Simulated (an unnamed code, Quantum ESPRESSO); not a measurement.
# BN [001], zinc blende: pulling along c

The c axis is held at a set length while the cell relaxes sideways. How do the lateral strain and the stress follow? The strained cell has c along the load; unstrained it is a = 2.5504 Å, b = 2.5504 Å, c = 3.6068 Å, α = 90.00°, β = 90.00°, γ = 90.00°, with 4 atoms.

Calculated with Quantum ESPRESSO 7.5, PBEsol, GBRV 1.5 ultrasoft potentials, cutoff 680 eV, Fermi–Dirac smearing 0.02 eV, k-mesh 11×11×8, no spin polarisation, no spin-orbit coupling.

Relaxed positions at 0 %:

```csv
atom,x,y,z
N,0.5000,0.0000,0.7500
N,0.0000,0.5000,0.2500
B,0.0000,0.0000,0.0000
B,0.5000,0.5000,0.5000
```

| ε_c (%) | a (Å) | c (Å) | ε_a (%) | σ (GPa, tension positive) |
| --- | --- | --- | --- | --- |
| −3 | 2.5662 | 3.4986 | 0.619 | −21.52 |
| −2 | 2.5606 | 3.5347 | 0.398 | −14.40 |
| 0 | 2.5504 | 3.6068 | 0.000 | 0.02 |
| 1 | 2.5457 | 3.6429 | −0.182 | 7.27 |
| 2 | 2.5415 | 3.6789 | −0.349 | 14.53 |
| 3 | 2.5376 | 3.7150 | −0.503 | 21.78 |

**Question.** Fit both responses and give the free strain and the stress at −1 %, a row left out above.

Least squares with y = y0 + y1 ε + y2 ε² (ε in %) gives ε_a = −0.001 + (−0.1869) ε + (0.0065) ε² and σ = 0.02 + (7.222) ε + (0.012) ε² GPa. The linear terms put the ratio of free to applied strain at −0.187 and the Young modulus at 722 GPa.

At −1 % the free strain comes out as 0.192 %. The run itself gives 0.192 %, so the estimate misses by 0.000 %, a rounding's worth.

The stress comes out as −7.19 GPa. The run itself gives −7.22 GPa, so the estimate misses by 0.03 GPa; the fitted rows themselves lie up to 0.03 GPa off the law.

Along a cube axis ν = C12/(C11 + C12) and Y = (C11 − C12)(C11 + 2C12)/(C11 + C12), so C11 = Y(1 − ν)/[(1 + ν)(1 − 2ν)] = 790 GPa and C12 = 182 GPa.

The same fit over all rows at other levels or in other programs gives the strain ratio = −0.187 with PBEsol (unnamed code).

Measured cost of this study's runs, whether or not they are used above (PBEsol, BN), on shared hosts:

| program | run | atoms | k-mesh | cutoff | hardware | runs | wall time |
| --- | --- | --- | --- | --- | --- | --- | --- |
| unnamed code | cell relaxation | 2 | 13×13×13 | 600 eV | 4 threads of Arm Neoverse V1 | 1 | 1.8 s |
| unnamed code | cell relaxation and bands | 4 | 11×11×8 | 600 eV | 4 threads of Arm Neoverse V1 | 7 | 4.9 to 7.9 s each |

[Logs are printed without paths, hosts, clocks, repeated set-up lines and the standing remarks that a program may print on its own settings, such as how far it seeks lower states.]
